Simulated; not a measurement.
Computed results, one entry a study.

### Simulated STM of Cl-GeGe-Cl chair, 3 layers, AA

The cell holds 12 atoms: 6 Cl and 6 Ge. Cell: a = 4.091 Å, b = 4.091 Å, c = 37.649 Å, α = 90.0°, β = 90.0°, γ = 120.0°. Vacuum lies along c.

```xyz
12
Lattice="4.0913 0.0000 0.0000 -2.0456 3.5431 0.0000 0.0000 0.0000 37.6486" Properties=species:S:1:pos:R:3
Cl    2.0456    1.1810    8.5000
Ge    2.0456    1.1810   10.6594
Ge    0.0000    2.3621   11.3508
Cl    0.0000    2.3621   13.5106
Cl    2.0456    1.1810   16.3191
Ge    2.0456    1.1810   18.4789
Ge    0.0000    2.3621   19.1696
Cl    0.0000    2.3621   21.3295
Cl    2.0456    1.1810   24.1379
Ge    2.0456    1.1810   26.2978
Ge    0.0000    2.3621   26.9891
Cl    0.0000    2.3621   29.1486
```

| Item | Value |
| --- | --- |
| method | plane-wave DFT, r2SCAN-D4, built-in PAW; Tersoff-Hamann images (and 1 further level or step) |
| program | unnamed code |
| settings of one run | cutoff 500 eV, 18×18×1 k-mesh, Fermi-Dirac occupations, smearing width 0.05 eV, surface Cl-GeGe-Cl chair, 3 layers, AA, biases (-1, -1.5, -2.5, 1, 1.5, 2.5) V, heights (3.5) Å |
| cost | 4 runs, 11 min in all on 4 threads of Arm Neoverse V2, shared host (the runs of this entry) |
| notes | The program’s warnings: xc potential rough in thin density. Spin-orbit coupling is left out. |
| filled states, sample bias -1 V, setpoint the mean density at 3.5 Å | corrugation 0.32 Å, highest 1.1 Å off the nearest upper atom (Cl) |
| filled states, sample bias -1.5 V, setpoint the mean density at 3.5 Å | corrugation 0.31 Å, highest 1.2 Å off the nearest upper atom (Cl) |
| filled states, sample bias -2.5 V, setpoint the mean density at 3.5 Å | corrugation 0.20 Å, highest 1.4 Å off the nearest upper atom (Cl) |
| empty states, sample bias +1 V, setpoint the mean density at 3.5 Å | corrugation 0.66 Å, highest over Cl |
| empty states, sample bias +1.5 V, setpoint the mean density at 3.5 Å | corrugation 0.51 Å, highest over Cl |
| empty states, sample bias +2.5 V, setpoint the mean density at 3.5 Å | corrugation 0.28 Å, highest over Cl |

The bright spots lie over a point to the side of Cl or, by bias and height, over a site between the upper atoms in the filled states and over Cl in the empty states, with corrugations from 0.20 to 0.66 Å. Between 3 and 5 Å the density falls as exp(−2κz) with κ from 1.03 to 1.56 Å⁻¹, so the current drops by a factor of 7.8 to 23 per ångström.

[Logs are printed without paths, hosts, clocks, repeated set-up lines and the standing remarks that a program may print on its own settings, such as how far it seeks lower states.]

[Hosts, paths, dates, database ids (printed as entryN), source tags and the programs' standing remarks are cut or masked in the printed files.]
